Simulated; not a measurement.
# SnGe (model cell, started as wurtzite): from the cell to its phonons

Wanted: phonon frequencies of SnGe (model cell, started as wurtzite) and what follows from them.

Calculated with an electronic-structure code; DFT LDA, scalar-relativistic, plane waves, PAW.

The structure was built from a prototype and need not be the compound's stable phase.

### 1. Set-up

The structure is hexagonal, space group P6_3mc (No. 186). Conventional cell: a = 4.191 Å, b = 4.191 Å, c = 6.843 Å, α = 90.00°, β = 90.00°, γ = 120.00°. Nearest to Ge lie 4 Sn at 2.57 Å. Nearest to Sn lie 4 Ge at 2.57 Å. Farther neighbours are not listed.

Structure file:

```cif
data_structure
_symmetry_space_group_name_H-M 'P 1'
_symmetry_Int_Tables_number 1
_cell_length_a 4.1906
_cell_length_b 4.1906
_cell_length_c 6.8432
_cell_angle_alpha 90.000
_cell_angle_beta 90.000
_cell_angle_gamma 120.000
_cell_volume 104.07
loop_
_atom_site_label
_atom_site_type_symbol
_atom_site_fract_x
_atom_site_fract_y
_atom_site_fract_z
_atom_site_occupancy
Ge1 Ge 0.33333 0.66667 0.00000 1
Ge2 Ge 0.66667 0.33333 0.50000 1
Sn3 Sn 0.33333 0.66667 0.37500 1
Sn4 Sn 0.66667 0.33333 0.87500 1
```

### 2. Relaxation

The cell and atoms are relaxed, since residual forces and stress would shift the frequencies.

input.yaml

```yaml
crystal:
  lattice:
    - [4.19059, 0.0, 0.0]
    - [-2.09529, 3.62915, 0.0]
    - [0.0, 0.0, 6.84323]
  atoms:
    - { symbol: Ge, position: [0.333333, 0.666667, 0.0] }
    - { symbol: Ge, position: [0.666667, 0.333333, 0.5] }
    - { symbol: Sn, position: [0.333333, 0.666667, 0.375] }
    - { symbol: Sn, position: [0.666667, 0.333333, 0.875] }
kpoints:
  mp_grid: { grid: [12, 12, 6] }
hamiltonian:
  xc: lda
scf:
  occupations: { method: gaussian, width: 0.1 }
output:
  forces: true
  stress: true
  eigenvalues: true
  write_density: true
  write_potential: true
  elf: true
  volumetric_format: npy
relax:
  adjacent_minimum: "off"
  f_tol: 0.005
  max_steps: 80
  cell: { stress_tol: 0.05 }
```

On the command line:

```console
dft run input.yaml --threads 4 --pin off --max-ram 7168MiB --backend cpu --events-out ev --progress --plain --runs-dir out
```

Numbers of over 12 decimals in the logs are rounded to 6 here.

Log:

```text
Warning: the atoms were moved onto the symmetric positions of the space group found under crystal.symmetry.tolerance 1.0e-5 (fractional; no operation is sought that the atoms, as they stand in a round, miss by more than twice it, and no atom is moved by as much as it), and the run uses the moved positions. Before a round's move an operation carried an atom to 4.19e-6 Å from where it should land, the largest such dist [...]
Engine: dft, aarch64-unknown-linux-gnu
Pseudopotentials: kind: paw
Pseudopotential: Ge, paw, valence charge 14, recommended cutoff 420 eV (normal), Ge.paw
Pseudopotential: Sn, paw, valence charge 14, recommended cutoff 420 eV (normal), Sn.paw
Functional definition: SPW92
  exchange = slater_x
  correlation = pw_c
Crystal: 4 atoms, lattice volume = 104.074 Å³
Basis set: ecut = 420 eV, 1985 PW (Γ)
Bands: 34, of which v1, the nominal top of the filled ones, is band 28 counted from 1 (27 counted from 0)
Symmetry: 12 space group operations
Space group: P63mc (ITA 186), of the structure as read, at distance tolerance 4.7e-5 Å
k-points: 76 of 864 (time reversal used)
Non-local potential: Ge, projectors of the file, l = 0: 2, l = 1: 2, l = 2: 3, l = 3: 1
Non-local potential: Sn, projectors of the file, l = 0: 2, l = 1: 2, l = 2: 2, l = 3: 2
PAW form: soft (Blöchl's): semilocal exchange-correlation on the pseudo side does not see the compensation charge
PAW frozen core: Ge, regenerated for the run's functional, and the local potential with it (the file was generated under x = pbe(κ = 0.804, μ = 0.219515), c = pbe(β = 0.066725))
PAW frozen core: Sn, regenerated for the run's functional, and the local potential with it (the file was generated under x = pbe(κ = 0.804, μ = 0.219515), c = pbe(β = 0.066725))
PAW one-centre angular grid: Ge, 590 points (default); XC on 64 Gauss nodes
PAW one-centre angular grid: Sn, 590 points (default); XC on 64 Gauss nodes
Initial density: superposition of atomic densities (neutral atoms: chi_scale 0, normalization atom), corrected by the library's trained network
Initial wavefunctions: pseudopotential atomic-orbital guess
Functional: x = slater, c = lda
SCF iter   1: F=—  HF=-20190.203389 eV  |F-HF|=—  |Δ(HF+E_count)|=         —  Δρ=5.87e-3  dr2=1.50e-2  ethr=1.77e-3  ⟨swp⟩=6.5  Hψ=11323  notcnv=0
preconditioner: auto → Resta (q_TF=auto, 2.461 Å⁻¹)  ε∞=2.7  [insulator: Δε(μ)=0.141 eV  Ē_g=21.182 eV  σ=0.100 eV  W_gap=0.65  n_scr=22 (ndim 8)  ℏωp=27.2 eV  f_vac=0.060  D(μ)=0.13/eV (n_scr^D=0)  ε∞_Penn≈2.7]
SCF iter   2: F=—  HF=-20190.195229 eV  |F-HF|=—  |Δ(HF+E_count)|=   8.16e-3  Δρ=2.74e-3  dr2=3.08e-3  ethr=2.67e-5  ⟨swp⟩=2.0  Hψ=3943  notcnv=0
SCF iter   3: F=—  HF=-20190.194467 eV  |F-HF|=—  |Δ(HF+E_count)|=   7.62e-4  Δρ=4.39e-4  dr2=1.49e-4  ethr=5.50e-6  ⟨swp⟩=2.0  Hψ=4024  notcnv=0
SCF iter   4: F=—  HF=-20190.194421 eV  |F-HF|=—  |Δ(HF+E_count)|=   4.62e-5  Δρ=2.12e-4  dr2=2.52e-5  ethr=2.67e-7  ⟨swp⟩=2.0  Hψ=4612  notcnv=0
SCF iter   5: F=—  HF=-20190.194401 eV  |F-HF|=—  |Δ(HF+E_count)|=   1.98e-5  Δρ=3.12e-5  dr2=9.12e-7  ethr=4.51e-8  ⟨swp⟩=2.0  Hψ=4611  notcnv=0
SCF iter   6: F=—  HF=-20190.194401 eV  |F-HF|=—  |Δ(HF+E_count)|=   8.77e-8  Δρ=1.39e-5  dr2=1.65e-7  ethr=1.79e-10  ⟨swp⟩=13.5  Hψ=19286  notcnv=0
SCF iter   7: F=-20190.194401 eV  HF=-20190.194401 eV  |F-HF|=1.33e-9  |Δ(HF+E_count)|=   2.41e-8  Δρ=1.81e-6  dr2=4.43e-9  ethr=1.79e-10  ⟨swp⟩=8.6  Hψ=17709  notcnv=0
SCF 1 converged in 7 iterations: F = -20190.194401 eV  dr2 = 4.43e-9
  greatest PAW one-centre occupation: 0.998 electrons in one spin orbital (limit 2), on the Ge atom at site 0 (counted from 0), in its partial waves of l = 2
relax step   1: F+E_penalty+E_count = -20190.19440067 eV  Δ(F+E_penalty+E_count) = +0.000e0 eV  max|allowed force component| = 4.028e-2 eV/Å  Δτ_max = 0.0000 Å  P = +4.176 GPa  Ω = 104.074 Å³  (7 SCF iters, dr2 threshold 1.00e-7 eV, accepted)
Crystal: 4 atoms, lattice volume = 112.951 Å³
Basis set: ecut = 420 eV, 2201 PW (Γ)
Initial density: handed on by an earlier stage of this run
Initial wavefunctions: those handed on with the density
iter 1 solved again at ethr=3.71e-5 eV; its pass at ethr=3.10e-3 eV (dr2=2.08e-2 eV) is discarded
SCF iter   1: F=—  HF=-20190.274643 eV  |F-HF|=—  |Δ(HF+E_count)|=         —  Δρ=3.52e-3  dr2=2.14e-2  ethr=3.71e-5  ⟨swp⟩=2.0  Hψ=13556  notcnv=0
preconditioner: auto → Kerker (q_TF=auto, 2.427 Å⁻¹)  [metal: Δε(μ)=0.044 eV  Ē_g=20.909 eV  σ=0.100 eV  W_gap=0.25  n_scr=22 (ndim 8)  ℏωp=26.1 eV  f_vac=0.087  D(μ)=0.25/eV (n_scr^D=0)]
SCF iter   2: F=—  HF=-20190.271706 eV  |F-HF|=—  |Δ(HF+E_count)|=   2.94e-3  Δρ=2.32e-3  dr2=1.02e-2  ethr=3.71e-5  ⟨swp⟩=1.0  Hψ=2584  notcnv=0
SCF iter   3: F=—  HF=-20190.269512 eV  |F-HF|=—  |Δ(HF+E_count)|=   2.19e-3  Δρ=5.81e-4  dr2=7.36e-4  ethr=1.83e-5  ⟨swp⟩=2.0  Hψ=3093  notcnv=0
SCF iter   4: F=—  HF=-20190.269569 eV  |F-HF|=—  |Δ(HF+E_count)|=   5.72e-5  Δρ=3.60e-4  dr2=2.16e-4  ethr=1.31e-6  ⟨swp⟩=2.1  Hψ=4695  notcnv=0
SCF iter   5: F=—  HF=-20190.269515 eV  |F-HF|=—  |Δ(HF+E_count)|=   5.42e-5  Δρ=1.09e-4  dr2=2.61e-5  ethr=3.85e-7  ⟨swp⟩=2.0  Hψ=4713  notcnv=0
SCF iter   6: F=—  HF=-20190.269520 eV  |F-HF|=—  |Δ(HF+E_count)|=   4.90e-6  Δρ=3.74e-5  dr2=2.35e-6  ethr=4.66e-8  ⟨swp⟩=2.0  Hψ=4714  notcnv=0
SCF iter   7: F=—  HF=-20190.269521 eV  |F-HF|=—  |Δ(HF+E_count)|=   1.32e-6  Δρ=1.37e-5  dr2=4.06e-7  ethr=7.14e-10  ⟨swp⟩=11.0  Hψ=20392  notcnv=0
SCF iter   8: F=-20190.269521 eV  HF=-20190.269521 eV  |F-HF|=1.14e-8  |Δ(HF+E_count)|=   1.42e-7  Δρ=4.24e-6  dr2=3.41e-8  ethr=7.14e-10  ⟨swp⟩=9.3  Hψ=15566  notcnv=0
SCF 2 converged in 8 iterations: F = -20190.269521 eV  dr2 = 3.41e-8
relax step   2: F+E_penalty+E_count = -20190.26952147 eV  Δ(F+E_penalty+E_count) = -7.512e-2 eV  max|allowed force component| = 4.064e-2 eV/Å  Δτ_max = 0.0075 Å  P = -1.027 GPa  Ω = 112.951 Å³  energy of the carried Pulay correction = -1.856e-3 eV  (8 SCF iters, dr2 threshold 4.00e-7 eV, accepted)
Crystal: 4 atoms, lattice volume = 111.178 Å³
Basis set: ecut = 420 eV, 2177 PW (Γ)
iter 1 solved again at ethr=1.60e-6 eV; its pass at ethr=3.10e-3 eV (dr2=8.96e-4 eV) is discarded
SCF iter   1: F=—  HF=-20190.278060 eV  |F-HF|=—  |Δ(HF+E_count)|=         —  Δρ=8.37e-4  dr2=1.02e-3  ethr=1.60e-6  ⟨swp⟩=2.9  Hψ=14373  notcnv=0
preconditioner: auto → Kerker (q_TF=auto, 2.434 Å⁻¹)  [metal: Δε(μ)=0.113 eV  Ē_g=20.977 eV  σ=0.100 eV  W_gap=0.45  n_scr=22 (ndim 8)  ℏωp=26.4 eV  f_vac=0.066  D(μ)=0.17/eV (n_scr^D=0)]
SCF iter   2: F=—  HF=-20190.277895 eV  |F-HF|=—  |Δ(HF+E_count)|=   1.66e-4  Δρ=5.41e-4  dr2=4.89e-4  ethr=1.60e-6  ⟨swp⟩=1.0  Hψ=2584  notcnv=0
SCF iter   3: F=—  HF=-20190.277764 eV  |F-HF|=—  |Δ(HF+E_count)|=   1.31e-4  Δρ=1.28e-4  dr2=3.09e-5  ethr=8.73e-7  ⟨swp⟩=2.0  Hψ=3177  notcnv=0
SCF iter   4: F=—  HF=-20190.277763 eV  |F-HF|=—  |Δ(HF+E_count)|=   8.59e-7  Δρ=7.60e-5  dr2=1.03e-5  ethr=5.51e-8  ⟨swp⟩=2.3  Hψ=4521  notcnv=0
SCF iter   5: F=—  HF=-20190.277760 eV  |F-HF|=—  |Δ(HF+E_count)|=   2.33e-6  Δρ=2.44e-5  dr2=1.41e-6  ethr=1.84e-8  ⟨swp⟩=2.0  Hψ=4692  notcnv=0
SCF iter   6: F=-20190.277761 eV  HF=-20190.277761 eV  |F-HF|=4.11e-8  |Δ(HF+E_count)|=   1.90e-7  Δρ=8.31e-6  dr2=1.25e-7  ethr=7.14e-10  ⟨swp⟩=10.5  Hψ=20180  notcnv=0
SCF 3 converged in 6 iterations: F = -20190.277761 eV  dr2 = 1.25e-7
  greatest PAW one-centre occupation: 0.998 electrons in one spin orbital (limit 2), on the Ge atom at site 1 (counted from 0), in its partial waves of l = 2
relax step   3: F+E_penalty+E_count = -20190.27776060 eV  Δ(F+E_penalty+E_count) = -8.239e-3 eV  max|allowed force component| = 2.876e-2 eV/Å  Δτ_max = 0.0083 Å  P = -0.156 GPa  Ω = 111.178 Å³  energy of the carried Pulay correction = -1.497e-3 eV  (6 SCF iters, dr2 threshold 4.00e-7 eV, accepted)
[...]
relax step   4: F+E_penalty+E_count = -20190.27818996 eV  Δ(F+E_penalty+E_count) = -4.294e-4 eV  max|allowed force component| = 2.705e-3 eV/Å  Δτ_max = 0.0028 Å  P = -0.004 GPa  Ω = 110.866 Å³  energy of the carried Pulay correction = -1.433e-3 eV  (5 SCF iters, dr2 threshold 8.54e-8 eV, accepted)
Initial wavefunctions: pseudopotential atomic-orbital guess (no wavefunctions were taken with the density)
iter 1 solved again at ethr=5.62e-7 eV; its pass at ethr=3.10e-3 eV (dr2=3.15e-4 eV) is discarded
SCF iter   1: F=—  HF=-20190.278090 eV  |F-HF|=—  |Δ(HF+E_count)|=         —  Δρ=1.10e-3  dr2=2.87e-5  ethr=5.62e-7  ⟨swp⟩=2.8  Hψ=16246  notcnv=0
preconditioner: auto → Kerker (q_TF=auto, 2.435 Å⁻¹)  [metal: Δε(μ)=0.049 eV  Ē_g=20.985 eV  σ=0.100 eV  W_gap=0.27  n_scr=22 (ndim 8)  ℏωp=26.4 eV  f_vac=0.068  D(μ)=0.17/eV (n_scr^D=0)]
SCF iter   2: F=—  HF=-20190.279199 eV  |F-HF|=—  |Δ(HF+E_count)|=   1.11e-3  Δρ=5.57e-4  dr2=7.52e-6  ethr=5.12e-8  ⟨swp⟩=1.1  Hψ=2593  notcnv=0
SCF iter   3: F=—  HF=-20190.279582 eV  |F-HF|=—  |Δ(HF+E_count)|=   3.82e-4  Δρ=1.61e-5  dr2=4.48e-8  ethr=1.34e-8  ⟨swp⟩=1.0  Hψ=2584  notcnv=0
SCF iter   4: F=—  HF=-20190.279581 eV  |F-HF|=—  |Δ(HF+E_count)|=   9.02e-7  Δρ=2.80e-6  dr2=1.23e-8  ethr=8.00e-11  ⟨swp⟩=2.1  Hψ=4728  notcnv=0
SCF iter   5: F=—  HF=-20190.279581 eV  |F-HF|=—  |Δ(HF+E_count)|=   1.09e-9  Δρ=9.84e-7  dr2=2.23e-9  ethr=2.20e-11  ⟨swp⟩=3.0  Hψ=4761  notcnv=0
SCF iter   6: F=—  HF=-20190.279581 eV  |F-HF|=—  |Δ(HF+E_count)|=  4.44e-10  Δρ=3.36e-7  dr2=2.62e-10  ethr=3.98e-12  ⟨swp⟩=3.0  Hψ=4714  notcnv=0
SCF iter   7: F=-20190.279581 eV  HF=-20190.279581 eV  |F-HF|=0.00e0  |Δ(HF+E_count)|=  5.82e-11  Δρ=7.37e-8  dr2=8.50e-12  ethr=1.00e-12  ⟨swp⟩=6.7  Hψ=11335  notcnv=0
SCF 5 converged in 7 iterations: F = -20190.279581 eV  dr2 = 8.50e-12
relax step   5: F+E_penalty+E_count = -20190.27958088 eV  Δ(F+E_penalty+E_count) = -1.391e-3 eV  max|allowed force component| = 2.700e-3 eV/Å  Δτ_max = 0.0000 Å  P = -0.005 GPa  Ω = 110.866 Å³  stress off target by 1.31e-2 GPa  SCF on the basis re-selected at this cell (its energy is not comparable with the rows above)  (7 SCF iters)
basis re-selected at this cell: Δ(F+E_penalty+E_count) = -1.391e-3 eV, ΔP = -0.001 GPa vs the last step (what re-selecting the basis moved, of the pressure what is left beyond the Pulay correction that the steps carried, after the strain that the cell walked since its last selection, with what the two solves' SCF thresholds leave and, on support functions, any second-order correction that the steps lacked; it is no m [...]
SCF converged after 7 iterations
Free energy (F): -20190.279581 eV
Harris-Foulkes:  -20190.279581 eV  (|F-HF|=0.00e0)
Internal energy: -20190.278742 eV  (E = F + TS)
E sigma→0 (E₀):  -20190.279161 eV
Entropy (-TS):   -0.000839 eV (-0.210 meV/atom)
Fermi energy:    8.165639 eV
--- Per-component energies (eV) ---
  E_band       = -553.197584
  E_kinetic    = 601.907085
  E_local      = -7301.928815  (includes V_loc(G=0)·N_el)
  E_nonlocal   = 787.262217
  E_hartree    = 3517.922917
  E_xc         = -907.727759
  E_vxc        = -326.857661  (∫ρ·V_xc dr)
  E_paw        = -11875.577684  (= ΣΔE_a)
  E_vpaw       = -1349.426920  (= ΣTr[D̂ρ^β])
  E_aug_tail   = 0.000615  (compensation charges beyond the density's cutoff)
  E_ewald      = -5016.803767
  E_core_change = 4.666449  (= ΣΔE_core)
  E_smearing   = -0.000839  (= −TS)
  E_closure    = -0.000000  (closes the sum)
  Σ components = -20190.279581   (vs F -20190.279581, Δ=0.00e0)
--- Forces (eV/Å), atoms counted from 1 ---
  atom   1  Ge     0.00000000    -0.00000000    -0.00270144
  atom   2  Ge    -0.00000000     0.00000000    -0.00270144
  atom   3  Sn     0.00000000     0.00000000     0.00269865
  atom   4  Sn    -0.00000000     0.00000000     0.00269865
  max |Σ_I F_I| component: 5.58e-6 eV/Å
--- Stress (GPa, compression-positive) ---
       -0.013132      -0.000000      -0.000000
       -0.000000      -0.013132       0.000000
       -0.000000       0.000000       0.011147
  P = ⅓ Tr σ = -0.0050 GPa (-0.050 kbar)
--- Band table (eV; the first three rows and the last of 76) ---
  k-point 0: bands = [... 24 lower, 6.8167, 7.5310, 7.8695, 8.0543, 8.2769, 8.2769, 10.3174, 10.3174, ... 2 higher]
  k-point 1: bands = [... 24 lower, 6.8850, 6.8850, 7.9489, 8.1185, 8.1185, 8.8703, 10.4755, 10.4755, ... 2 higher]
  k-point 2: bands = [... 24 lower, 7.0838, 7.0838, 7.7675, 7.7675, 8.1828, 8.9439, 10.8461, 10.8461, ... 2 higher]
  k-point 75: bands = [... 24 lower, 4.3060, 4.3060, 6.3209, 6.3209, 9.2433, 9.2433, 11.9015, 11.9015, ... 2 higher]
--- Relaxed structure (4 steps of the walk, 4 accepted, 1 SCFs on fresh bases) ---
  F+E_penalty+E_count = -20190.27958088 eV   max|allowed force component| = 2.700e-3 eV/Å   (the final SCF, on the basis selected at the relaxed cell)
  cell:  # Å, volume = 110.8656 Å³
    - [4.268096, -2.9401458165377344e-6, 0]
    - [-2.134046, 3.696281, 3.049858745590506e-18]
    - [0, 5.750893540811911e-18, 7.027452]
  atoms:
    - { symbol: Ge, position: [0.333333, 0.666667, 0.000307619] }
    - { symbol: Ge, position: [0.666667, 0.333333, 0.500308] }
    - { symbol: Sn, position: [0.333333, 0.666667, 0.374692] }
    - { symbol: Sn, position: [0.666667, 0.333333, 0.874692] }
```

Elapsed: 34 s, on 4 threads of Arm Neoverse V2, shared host; peak memory 0.57 GiB.

The steps of the relaxation:

```
step  energy less that of the first step (eV)  largest force component (eV/Å)  pressure (GPa)  volume (Å³)
   1                                   0.0000                          0.0403            4.18       104.07
   2                                  -0.0751                          0.0406           -1.03       112.95
   3                                  -0.0834                          0.0288           -0.16       111.18
   4                                  -0.0838                          0.0027            0.00       110.87
  5*                                  -0.0852                          0.0027           -0.01       110.87
```

Relaxation steps marked * repeat the geometry before them on a plane-wave basis chosen anew for their cell, so energy and pressure can jump there.

The run keeps the 12 symmetry operations that it works with, so distortions that break them were not tested.

```
conventional cell, symmetrised  before  after  change
                         a (Å)   4.191  4.268  +1.8 %
                         b (Å)   4.191  4.268  +1.8 %
                         c (Å)   6.843  7.027  +2.7 %
              volume (Å³/atom)   26.02  27.72  +6.5 %
```

Numbers from this step:

- pressure: -0.005039 GPa
- volume per atom: 27.72 Å³
- gap on the k-mesh: 0 eV

Valence density in the ac plane at fractional y = 0.333, with atoms of Ge and Sn within 0.2 Å of it. It is the smooth field of the valence electrons, not physical close to the nuclei.

Values in e/Å³, 23 rows by 14 columns, each cell a mean:
```
 0  0  0  0  0  0  0  1  2  3  2  1  0  0
 0  0  0  0  0  0  1  2  5  9  7  3  1  0
 0  0  0  0  0  0  1  3  9 14 11  4  1  0
 0  0  0  0  0  0  1  2  6 10  8  3  1  0
 0  0  0  0  0  0  0  1  2  4  3  1  0  0
 0  0  0  0  0  0  0  0  1  1  1  0  0  0
 0  0  0  0  0  0  0  0  0  0  0  0  0  0
 0  0  0  0  0  0  0  0  0  0  0  0  0  0
 0  0  0  0  0  0  0  0  1  1  1  0  0  0
 0  0  0  0  0  0  0  1  2  5  3  1  0  0
 0  0  0  0  0  0  0  2 10 27 16  3  1  0
 0  0  0  0  0  0  0  2 13 38 21  3  1  0
 0  0  0  0  0  0  0  1  4 10  6  2  1  0
 0  0  0  0  0  0  0  0  1  1  1  1  0  0
 0  0  0  0  0  0  0  0  0  0  0  0  0  0
 0  0  0  0  0  0  0  0  0  0  0  0  0  0
 0  0  0  0  0  0  0  0  0  0  0  0  0  0
 0  0  0  0  0  0  0  0  0  0  0  0  0  0
 0  0  0  0  0  0  0  0  0  0  0  0  0  0
 0  0  0  0  0  0  0  0  0  0  0  0  0  0
 0  0  0  0  0  0  0  0  0  0  0  0  0  0
 0  0  0  0  0  0  0  0  0  0  0  0  0  0
 0  0  0  0  0  0  0  0  0  1  1  0  0  0
```
Columns run along a (4.3 Å), rows up along c (7.0 Å). Atoms in or near the plane, at fractional coordinates: Ge at (0.67, 0.50), Sn at (0.67, 0.87).

ELF in the ac plane at fractional y = 0.333, with atoms of Ge and Sn within 0.2 Å of it. It is the smooth field of the valence electrons, not physical close to the nuclei.

Ten even steps from '_' (0.00) to '@' (0.65), each cell a mean:
```
%%%%####%%%%**==--::--==++##
%%######%%##++--..____::==**
##******##**++::______..==++
++======++++++--..____::==++
==::::::==++++==--::::==++++
::..__..::==++++++==++++++++
::______..==**##%%%%%%%%##==
::______..==##@@@@@@@@@@%%++
--......::++##############**
++--::::==****++--::--++**##
##++====**####==..____--**##
%%**++++##%%##==....__--**%%
%%**++++##@@%%++::..::==##@@
##++++++**%%@@##++==++**%%@@
**++++++**##%%##******##%%##
++++++++++++****++++++****++
====++====----::::::::::::--
--======--::....________....
::--====--....____________..
--======--::..............::
==++++++++==--------------==
**************++++==++++++**
%%##**####%%**++++++++++**##
```
Columns run along a (4.3 Å), rows up along c (7.0 Å). Atoms in or near the plane, at fractional coordinates: Ge at (0.67, 0.50), Sn at (0.67, 0.87).

Electrostatic potential energy in the ac plane at fractional y = 0.333, with atoms of Ge and Sn within 0.2 Å of it. With pseudopotentials it is smooth inside the atoms' cores, unlike the true potential.

Ten even steps from '_' (-26 eV) to '@' (12 eV), each cell a mean:
```
@@%%%%%%%%%%##==++**++==**%%
%%@@@@@@@@%%++++%%@@@@**==##
@@@@@@@@@@##++**@@@@@@##==##
@@@@@@@@@@%%++++@@@@@@**==##
@@@@@@@@@@%%##==++##**==**%%
@@@@@@@@@@@@%%**++====**%%@@
@@@@@@@@@@@@@@%%######%%@@@@
@@@@@@@@@@@@@@%%######%%@@@@
@@@@@@@@@@@@%%##++--==**%%@@
@@@@@@@@@@@@##--..____::**%%
@@@@@@@@@@%%**..________++%%
@@@@@@@@@@%%**..________==%%
%%%%%%%%%%%%##::______..**%%
%%%%%%%%%%%%%%++--..::++##%%
%%%%%%%%%%@@@@%%##**##%%%%@@
@@%%%%%%%%@@@@@@@@%%@@@@@@@@
@@@@@@@@@@@@@@@@@@@@@@@@@@@@
@@@@@@@@@@@@@@@@@@@@@@@@@@@@
@@@@@@@@@@@@@@@@@@@@@@@@@@@@
@@@@@@@@@@@@@@@@@@@@@@@@@@@@
@@@@@@@@@@@@@@@@@@@@@@@@@@@@
@@@@%%@@@@@@@@%%%%##%%%%@@@@
@@%%%%%%@@@@%%##++==++**%%@@
```
Columns run along a (4.3 Å; values clipped at the 3rd and 97th percentile), rows up along c (7.0 Å). Atoms in or near the plane, at fractional coordinates: Ge at (0.67, 0.50), Sn at (0.67, 0.87).

In this step the volume went from 26.02 to 27.72 Å³/atom.

(Continued in part 2 of 2.)

[Logs are printed without paths, hosts, clocks, repeated set-up lines and the standing remarks that a program may print on its own settings, such as how far it seeks lower states.]

[Hosts, paths, dates, database ids (printed as entryN), source tags and the programs' standing remarks are cut or masked in the printed files.]
